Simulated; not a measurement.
# Grüneisen parameters and expansion of BiB (hypothetical, F-43m)

Aim: how the vibrations of BiB (hypothetical) shift with volume, and the expansion that follows. The crystal structure is hypothetical: it was made by swapping elements on a known structure type.

Method: DFT PBE, scalar-relativistic, plane waves, PAW.

Most raw output is cut from this account.

## Step 1: Starting point

The structure is cubic, space group F-43m (No. 216). Conventional cell: a = 5.767 Å, b = 5.767 Å, c = 5.767 Å, α = 90.00°, β = 90.00°, γ = 90.00°. B has 4 Bi at 2.50 Å nearest. Nearest to Bi lie 4 B at 2.50 Å. Farther neighbours are not listed.

## Step 2: A first coarse run

Before spending time, one coarse run tells the gap and the pressure of the starting cell.

input.yaml

```yaml
crystal:
  lattice:
    - [0.0, 2.88366, 2.88366]
    - [2.88366, 0.0, 2.88366]
    - [2.88366, 2.88366, 0.0]
  atoms:
    - { symbol: B, position: [0.0, 0.0, 0.0] }
    - { symbol: Bi, position: [0.25, 0.25, 0.25] }
kpoints:
  mp_grid: { grid: [6, 6, 6] }
hamiltonian:
  xc: pbe
scf:
  occupations: { method: gaussian, width: 0.1 }
output:
  forces: true
  stress: true
  eigenvalues: true
```

Command:

```console
> dft run input.yaml --threads 4 --pin off --max-ram 8192MiB --backend cpu --events-out ev --progress --plain --runs-dir out
```

The job ended after 0.41 s (4 threads of Arm Neoverse V2, shared host; peak memory 0.29 GiB; 1.1 s of CPU time).

Numbers from this step:

```yaml
pressure: -6.923 GPa
volume_per_atom: 23.98 Å³
gap_on_the_k_mesh: 0 eV
```

The start is under -6.9 GPa at this level and looks like a metal on this mesh.

## Step 3: Relaxation

Phonons are second derivatives about a minimum, so cell and atoms are relaxed first, inside the symmetry of the start.

Changes to input.yaml since step 2:

```diff
@@ -9,3 +9,3 @@
 kpoints:
-  mp_grid: { grid: [6, 6, 6] }
+  mp_grid: { grid: [12, 12, 12] }
 hamiltonian:
@@ -18 +18,6 @@
   eigenvalues: true
+relax:
+  adjacent_minimum: "off"
+  f_tol: 0.005
+  max_steps: 80
+  cell: { stress_tol: 0.05 }
```

Wall time 5.9 s (4 threads); peak memory 0.39 GiB.

Step by step:

```csv
step,energy less that of the first step (eV),largest force component (eV/Å),pressure (GPa),volume (Å³)
1,0.0000,0.0000,-6.97,47.96
2,-0.1421,0.0000,1.56,41.28
3,-0.1454,0.0000,-0.38,42.36
4,-0.1458,0.0000,-0.01,42.14
5*,-0.1438,0.0000,-0.04,42.14
```

Relaxation steps marked * repeat the geometry before them on a plane-wave basis chosen anew for their cell, so energy and pressure can jump there.

Forces are held to the 24 operations that the run works with; a distortion that breaks them can't arise in this run.

```csv
"conventional cell, symmetrised",before,after,change
a (Å),5.767,5.524,-4.2 %
b (Å),5.767,5.524,-4.2 %
c (Å),5.767,5.524,-4.2 %
volume (Å³/atom),23.98,21.07,-12.1 %
```

The relaxed structure:

```xyz
2
Lattice="0.0000 2.7620 2.7620 2.7620 0.0000 2.7620 2.7620 2.7620 0.0000" Properties=species:S:1:pos:R:3 pbc="T T T"
B     0.0000    0.0000    0.0000
Bi    1.3810    1.3810    1.3810
```

Numbers from this step:

```
pressure          : -0.04106 GPa
volume per atom   : 21.07 Å³
gap on the k-mesh : 0.1487 eV
```

The relaxation ends with a pressure of -0.04 GPa.

## Step 4: A second relaxation

The relaxation is run once more from where the first one ended, as the script does after a large change of volume or of the gap, with mesh and occupations reviewed.

input.yaml, the sections that differ from step 3:

```yaml
crystal:
  lattice:
    - [0.0, 2.7619726895, 2.7619726895]
    - [2.7619726895, 0.0, 2.7619726895]
    - [2.7619726895, 2.7619726895, 0.0]
  atoms:
    - { symbol: B, position: [0.0, 0.0, 0.0] }
    - { symbol: Bi, position: [0.25, 0.25, 0.25] }
scf:
  occupations: { method: gaussian, width: 0.01 }
# kpoints, hamiltonian, output, relax: as in step 3
```

It took 2.4 s on 4 threads; peak memory 0.36 GiB.

Little changed from the start: no atom moved by 0.005 Å and no cell edge by 0.1 %.

Numbers from this step:

- pressure: -0.04903 GPa

## Step 5: Tight relaxation

The relaxation is repeated with tighter thresholds on force and stress, since phonons are sensitive to what is left; a change of mesh or smearing in the input moves the cell too.

Changes to input.yaml since step 4:

```diff
@@ -20,4 +20,4 @@
   adjacent_minimum: "off"
-  f_tol: 0.005
-  max_steps: 80
-  cell: { stress_tol: 0.05 }
+  f_tol: 0.001
+  max_steps: 60
+  cell: { stress_tol: 0.01 }
```

The job ended after 4.3 s (4 threads; peak memory 0.37 GiB).

Little changed from the start: no atom moved by 0.005 Å and no cell edge by 0.1 %.

This step gave:

```yaml
pressure: -3.35e-4 GPa
gap_on_the_k_mesh: 0.1537 eV
volume_per_atom: 21.06 Å³
```

The residual pressure is -3.4e-4 GPa, small enough for phonons.

## Step 6: Lattice dynamics at this volume, occupations Gaussian, smearing width 0.01 eV

The same q-mesh and k-mesh are kept at every volume, so that much of their error can cancel in the differences.

input.yaml

```yaml
crystal:
  lattice:
    - [0.0, 2.7613592034, 2.7613592034]
    - [2.7613592034, 0.0, 2.7613592034]
    - [2.7613592034, 2.7613592034, 0.0]
  atoms:
    - { symbol: B, position: [0.0, 0.0, 0.0] }
    - { symbol: Bi, position: [0.25, 0.25, 0.25] }
kpoints:
  mp_grid: { grid: [12, 12, 12] }
hamiltonian:
  xc: pbe
scf:
  occupations: { method: gaussian, width: 0.01 }
output:
  eigenvalues: true
phonons:
  method: dfpt
  qmesh: [4, 4, 4]
  temperatures: { t_max: 1000, t_step: 50 }
  qpath:
    path:
      - [[0.0, 0.0, 0.0], [-0.5, -0.5, 0.0], [-0.375, -0.375, 0.25]]
      - [[-0.375, 0.0, 0.375], [0.0, 0.0, 0.0], [0.0, 0.0, 0.5], [-0.5, -0.25, 0.25], [-0.5, -0.5, 0.0]]
    npoints: 10
```

Run time: 3.6 min. Hardware: 4 threads; peak memory 2.4 GiB.

This step gave:

| Property | Result |
| --- | --- |
| Γ frequencies | 0, 0, 0, 514.9, 514.9, 514.9 cm⁻¹ (negative: imaginary) |
| lowest frequency on the path | 0 cm⁻¹ |
| zero-point energy | 0.1106 eV/cell |
| point group | -43m |
| highest frequency | 546.1 cm⁻¹ |
| Debye temperature from the second moment | 669 K |

LO-TO term included. The phonon branches at the labelled points (cm⁻¹):

```csv
point,branch 1,branch 2,branch 3,branch 4,branch 5,branch 6
Γ,0,0,0,515,515,521
halfway,67,67,108,488,488,534
X,84,84,153,473,473,546
halfway,85,93,148,471,474,540
U,85,108,136,468,478,530
jump to K,85,108,136,468,478,530
halfway,58,81,109,497,499,519
Γ,0,0,0,515,515,521
halfway,49,49,106,504,504,525
L,62,62,149,498,498,528
halfway,79,96,136,478,489,522
W,98,114,126,472,475,521
halfway,92,95,144,473,473,535
X,84,84,153,473,473,546
```

The phonon density of states has structure finer than the step of the table below, so its rows give means over 20 cm⁻¹, whole bins alone (the curve runs from 2.5 to 548 cm⁻¹). Peaks (cm⁻¹: height): 82.5: 0.0524, 132.5: 0.0474, 472.5: 0.0661, 522.5: 0.112.

Tetrahedra on 20 20 20, mean over bins of 5 cm⁻¹. The phonon density of states by wavenumber; means over each step:

wavenumber (cm⁻¹), phonon density of states (1/cm⁻¹/cell) and a bar:
```
       20      0.001 #
       40      0.005 ###
       60      0.023 ############
       80      0.045 ########################
      100      0.030 ################
      120      0.021 ###########
      140      0.025 #############
      160      0.001 
      180      0.000 
      200      0.000 
      220      0.000 
      240      0.000 
      260      0.000 
      280      0.000 
      300      0.000 
      320      0.000 
      340      0.000 
      360      0.000 
      380      0.000 
      400      0.000 
      420      0.000 
      440      0.000 
      460      0.006 ###
      480      0.057 ##############################
      500      0.036 ###################
      520      0.041 ######################
```

Harmonic. Thermo, by row:

```csv
T (K),F_vib (meV/atom),S (J/mol-atom/K),C_V (J/mol-atom/K)
0,55.28,0,0
50,54.66,3.918,7.013
100,50.91,10.26,11.11
150,44.25,15.31,14.01
200,35.16,19.71,16.65
250,23.9,23.66,18.68
300,10.7,27.2,20.13
350,-4.23,30.39,21.18
400,-20.74,33.27,21.93
450,-38.67,35.88,22.49
500,-57.89,38.28,22.91
550,-78.3,40.48,23.24
600,-99.81,42.51,23.49
650,-122.3,44.4,23.69
700,-145.8,46.16,23.86
750,-170.2,47.81,23.99
800,-195.3,49.36,24.1
850,-221.3,50.83,24.19
900,-248,52.21,24.27
950,-275.4,53.53,24.34
1000,-303.5,54.78,24.4
```

The modes has structure finer than the step of the table below, so its rows give means over 20 cm⁻¹, whole bins alone (the curve runs from -10 to 572 cm⁻¹). Peaks (cm⁻¹: height): B 477.1: 0.0575, 524.7: 0.0663; Bi 85.2: 0.0483, 132.8: 0.0388.

Phonopy on the run's constants, 17x17x17 mesh, Gaussian sigma 4.2 cm⁻¹. Modes against wavenumber; means over each step; values in 1/cm⁻¹/cell:

```csv
wavenumber (cm⁻¹),B,Bi
0,2.2e-6,6.9e-5
20,5.5e-5,0.00111
40,2.4e-4,0.00510
60,9.0e-4,0.0221
80,0.00141,0.0423
100,7.6e-4,0.0294
120,2.6e-4,0.0212
140,1.1e-4,0.0238
160,1.8e-6,0.00113
180,0,0
200,0,0
220,0,0
240,0,0
260,0,0
280,0,0
300,0,0
320,0,0
340,0,0
360,0,0
380,0,0
400,0,0
420,0,0
440,0,0
460,0.00728,1.3e-4
480,0.0534,0.00134
500,0.0345,0.00127
520,0.0385,8.4e-4
540,0.0125,1.7e-4
560,1.0e-4,7.5e-8
```

Born charge (rows field, columns displacement) (e), principal values of the symmetric part by kind of site:

```csv
atom,atoms with these values,low,middle,high,mean
B1,1,-1.09,-1.09,-1.09,-1.09
Bi2,1,1.09,1.09,1.09,1.09
```

In full for B1:

```
-1.09  0.00  0.00
 0.00 -1.09  0.00
 0.00  0.00 -1.09
```

ε∞:

```
20.10  0.00  0.00
 0.00 20.10  0.00
 0.00  0.00 20.10
```

No LO-TO term. The modes at Γ (shares of kinetic energy by element, %):

```csv
mode,frequency (cm⁻¹),symmetry,B %,Bi %
1,0.0,T2,5,95
2,0.0,T2,5,95
3,0.0,T2,5,95
4,514.9,T2,95,5
5,514.9,T2,95,5
6,514.9,T2,95,5
```

Displacements in mode 6 (514.9 cm⁻¹), the largest set to 1:
```
B1   0.00 -0.64  1.00
Bi2  0.00  0.03 -0.05
```

No mode is imaginary beyond numerical noise at the solved wavevectors.

## Step 7: A cell at another volume, V/V0 1.015

Symmetry fixes every atom, so a single point at the scaled cell gives the energy and pressure of this member.

The cell differs from the one that the last finished run ended in (a 3.905 → 3.925 Å, b 3.905 → 3.925 Å, c 3.905 → 3.925 Å).

input.yaml, the sections that differ from step 6:

```yaml
crystal:
  lattice:
    - [0.0, 2.775097535, 2.775097535]
    - [2.775097535, 0.0, 2.775097535]
    - [2.775097535, 2.775097535, 0.0]
  atoms:
    - { symbol: B, position: [0.0, 0.0, 0.0] }
    - { symbol: Bi, position: [0.25, 0.25, 0.25] }
output:
  forces: true
  stress: true
  eigenvalues: true
# kpoints, hamiltonian, scf: as in step 6
# phonons: removed
```

The job ended after 1 s (4 threads; peak memory 0.35 GiB; 3.4 s of CPU time).

This step gave:

| Property | Result |
| --- | --- |
| pressure | -1.052 GPa |
| volume per atom | 21.37 Å³ |
| gap on the k-mesh | 0.04233 eV |

The run ends at a pressure of -1.05 GPa.

## Step 8: A run with changed settings

One run with other settings shows how much the ground state depends on them.

This step: DFT PBE, scalar-relativistic, plane waves, PAW; settings changed.

Changes to input.yaml since step 7:

```diff
@@ -5,3 +5,3 @@
     - [2.775097535, 2.775097535, 0.0]
-  atoms:
+  ATOMS:
     - { symbol: B, position: [0.0, 0.0, 0.0] }
@@ -14,5 +14,6 @@
   occupations: { method: gaussian, width: 0.01 }
+  max_iter: 80
 output:
   forces: true
+  eigenvalues: true
   stress: true
-  eigenvalues: true
```

Elapsed: 0.02 s, on 4 threads; peak memory 0.019 GiB.

The program refused the input before any cycle.

The program's message: “Error: YAML parse error: error: line 6 column 3: unknown field `ATOMS`, expected one of checkpoint, saddle_side, structure_sha256, lattice, periodic, space_group, setting, atoms, reduce_to_primitive, …”

A key was misspelt on purpose.

## Step 9: Phonons, occupations Gaussian, smearing width 0.01 eV

Phonons at this volume give one point of F(V, T); meshes stay fixed along the series.

This step: DFT PBE, scalar-relativistic, plane waves, PAW.

input.yaml

```yaml
crystal:
  lattice:
    - [0.0, 2.775097535, 2.775097535]
    - [2.775097535, 0.0, 2.775097535]
    - [2.775097535, 2.775097535, 0.0]
  atoms:
    - { symbol: B, position: [0.0, 0.0, 0.0] }
    - { symbol: Bi, position: [0.25, 0.25, 0.25] }
kpoints:
  mp_grid: { grid: [12, 12, 12] }
hamiltonian:
  xc: pbe
scf:
  occupations: { method: gaussian, width: 0.01 }
output:
  eigenvalues: true
phonons:
  method: dfpt
  qmesh: [4, 4, 4]
  temperatures: { t_max: 1000, t_step: 50 }
  qpath:
    path:
      - [[0.0, 0.0, 0.0], [-0.5, -0.5, 0.0], [-0.375, -0.375, 0.25]]
      - [[-0.375, 0.0, 0.375], [0.0, 0.0, 0.0], [0.0, 0.0, 0.5], [-0.5, -0.25, 0.25], [-0.5, -0.5, 0.0]]
    npoints: 10
```

It took 3.6 min on 4 threads; peak memory 2.5 GiB; 14 min of CPU time.

LO-TO term included. Phonon branches along the path, in cm⁻¹:

```csv
point,branch 1,branch 2,branch 3,branch 4,branch 5,branch 6
Γ,0,0,0,507,507,512
halfway,67,67,106,478,478,526
X,84,84,150,462,462,537
halfway,85,92,145,461,464,531
U,85,106,133,458,468,520
jump to K,85,106,133,458,468,520
halfway,57,80,107,488,490,509
Γ,0,0,0,507,507,512
halfway,49,49,104,495,495,516
L,62,62,147,489,489,519
halfway,79,95,133,468,479,511
W,98,112,124,462,466,509
halfway,91,95,141,462,463,525
X,84,84,150,462,462,537
```

No mode is imaginary beyond numerical noise at the solved wavevectors. The highest zone-centre mode (no LO–TO term) moved by -1.6 % for a volume change of +1.5 %.

## Step 10: Single point at a scaled cell, V/V0 0.985

The cell differs from the one that the last finished run ended in (a 3.925 → 3.886 Å, b 3.925 → 3.886 Å, c 3.925 → 3.886 Å).

input.yaml, the sections that differ from step 9:

```yaml
crystal:
  lattice:
    - [0.0, 2.7474827923, 2.7474827923]
    - [2.7474827923, 0.0, 2.7474827923]
    - [2.7474827923, 2.7474827923, 0.0]
  atoms:
    - { symbol: B, position: [0.0, 0.0, 0.0] }
    - { symbol: Bi, position: [0.25, 0.25, 0.25] }
output:
  forces: true
  stress: true
  eigenvalues: true
  write_density: true
  write_potential: true
  elf: true
  volumetric_format: npy
# kpoints, hamiltonian, scf: as in step 9
# phonons: removed
```

Wall time 1.4 s (4 threads); peak memory 0.36 GiB.

The run ends at a pressure of 1.14 GPa.

## Step 11: Phonons, occupations fixed

input.yaml, the sections that differ from step 10:

```yaml
scf:
  occupations: { method: fixed }
output:
  eigenvalues: true
phonons:
  method: dfpt
  qmesh: [4, 4, 4]
  temperatures: { t_max: 1000, t_step: 50 }
  qpath:
    path:
      - [[0.0, 0.0, 0.0], [-0.5, -0.5, 0.0], [-0.375, -0.375, 0.25]]
      - [[-0.375, 0.0, 0.375], [0.0, 0.0, 0.0], [0.0, 0.0, 0.5], [-0.5, -0.25, 0.25], [-0.5, -0.5, 0.0]]
    npoints: 10
# crystal, kpoints, hamiltonian: as in step 10
```

Elapsed: 3.2 min, on 4 threads; peak memory 2.5 GiB; 12 min of CPU time.

LO-TO term included. Phonon branches along the path, in cm⁻¹:

```csv
point,branch 1,branch 2,branch 3,branch 4,branch 5,branch 6
Γ,0,0,0,523,523,531
halfway,68,68,110,498,498,544
X,84,84,155,484,484,556
halfway,85,93,150,482,485,550
U,85,109,138,479,489,541
jump to K,85,109,138,479,489,541
halfway,58,82,111,507,508,529
Γ,0,0,0,523,523,531
halfway,50,50,108,513,513,534
L,62,62,152,508,508,538
halfway,79,97,138,489,498,533
W,99,115,129,484,485,532
halfway,92,96,146,484,484,545
X,84,84,155,484,484,556
```

No mode is imaginary beyond numerical noise at the solved wavevectors. The highest zone-centre mode (no LO–TO term) moved by +1.6 % for a volume change of -1.5 %.

## Step 12: A cell at another volume, V/V0 1.03

The cell differs from the one that the last finished run ended in (a 3.886 → 3.944 Å, b 3.886 → 3.944 Å, c 3.886 → 3.944 Å).

input.yaml

```yaml
crystal:
  lattice:
    - [0.0, 2.7887011717, 2.7887011717]
    - [2.7887011717, 0.0, 2.7887011717]
    - [2.7887011717, 2.7887011717, 0.0]
  atoms:
    - { symbol: B, position: [0.0, 0.0, 0.0] }
    - { symbol: Bi, position: [0.25, 0.25, 0.25] }
kpoints:
  mp_grid: { grid: [12, 12, 12] }
hamiltonian:
  xc: pbe
scf:
  occupations: { method: gaussian, width: 0.01 }
output:
  forces: true
  stress: true
  eigenvalues: true
```

Elapsed: 1 s, on 4 threads; peak memory 0.35 GiB; 3.4 s of CPU time.

The run ends at a pressure of -1.99 GPa.

## Step 13: Phonons, occupations Gaussian, smearing width 0.01 eV (run 2)

input.yaml, the sections that differ from step 12:

```yaml
output:
  eigenvalues: true
phonons:
  method: dfpt
  qmesh: [4, 4, 4]
  temperatures: { t_max: 1000, t_step: 50 }
  qpath:
    path:
      - [[0.0, 0.0, 0.0], [-0.5, -0.5, 0.0], [-0.375, -0.375, 0.25]]
      - [[-0.375, 0.0, 0.375], [0.0, 0.0, 0.0], [0.0, 0.0, 0.5], [-0.5, -0.25, 0.25], [-0.5, -0.5, 0.0]]
    npoints: 10
# crystal, kpoints, hamiltonian, scf: as in step 12
```

Wall time 3.3 min (4 threads); peak memory 2.5 GiB; 13 min of CPU time.

No mode is imaginary beyond numerical noise at the solved wavevectors. The highest zone-centre mode (no LO–TO term) moved by -14.6 % for a volume change of +3.0 %.

## Step 14: Single point at a scaled cell, V/V0 0.97

The cell differs from the one that the last finished run ended in (a 3.944 → 3.866 Å, b 3.944 → 3.866 Å, c 3.944 → 3.866 Å).

input.yaml, the sections that differ from step 13:

```yaml
crystal:
  lattice:
    - [0.0, 2.7334647791, 2.7334647791]
    - [2.7334647791, 0.0, 2.7334647791]
    - [2.7334647791, 2.7334647791, 0.0]
  atoms:
    - { symbol: B, position: [0.0, 0.0, 0.0] }
    - { symbol: Bi, position: [0.25, 0.25, 0.25] }
output:
  forces: true
  stress: true
  eigenvalues: true
  write_density: true
  write_potential: true
  elf: true
  volumetric_format: npy
# kpoints, hamiltonian, scf: as in step 13
# phonons: removed
```

Run time: 1.4 s. Hardware: 4 threads; peak memory 0.35 GiB.

The run ends at a pressure of 2.39 GPa.

## Step 15: Phonons, occupations fixed

input.yaml, the sections that differ from step 14:

```yaml
scf:
  occupations: { method: fixed }
output:
  eigenvalues: true
phonons:
  method: dfpt
  qmesh: [4, 4, 4]
  temperatures: { t_max: 1000, t_step: 50 }
  qpath:
    path:
      - [[0.0, 0.0, 0.0], [-0.5, -0.5, 0.0], [-0.375, -0.375, 0.25]]
      - [[-0.375, 0.0, 0.375], [0.0, 0.0, 0.0], [0.0, 0.0, 0.5], [-0.5, -0.25, 0.25], [-0.5, -0.5, 0.0]]
    npoints: 10
# crystal, kpoints, hamiltonian: as in step 14
```

The job ended after 3.2 min (4 threads; peak memory 2.5 GiB).

LO-TO term included. The phonon branches at the labelled points (cm⁻¹):

```csv
point,branch 1,branch 2,branch 3,branch 4,branch 5,branch 6
Γ,0,0,0,531,531,540
halfway,68,68,112,508,508,553
X,84,84,158,495,495,565
halfway,85,94,153,493,496,561
U,85,110,141,490,500,552
jump to K,85,110,141,490,500,552
halfway,58,83,113,516,518,540
Γ,0,0,0,531,531,540
halfway,50,50,110,522,522,544
L,61,61,155,518,518,549
halfway,80,98,140,499,508,545
W,100,116,131,495,495,545
halfway,92,97,149,494,495,556
X,84,84,158,495,495,565
```

No mode is imaginary beyond numerical noise at the solved wavevectors. The highest zone-centre mode (no LO–TO term) moved by +3.2 % for a volume change of -3.0 %.

(Part 1 of 2 ends here.)

[Logs are printed without paths, hosts, clocks, repeated set-up lines and the standing remarks that a program may print on its own settings, such as how far it seeks lower states.]

[Hosts, paths, dates, database ids (printed as entryN), source tags and the programs' standing remarks are cut or masked in the printed files.]

[A step with changed settings may run another functional than the one named; its input shows which.]

[Of the runs on displaced cells, only some may be shown.]
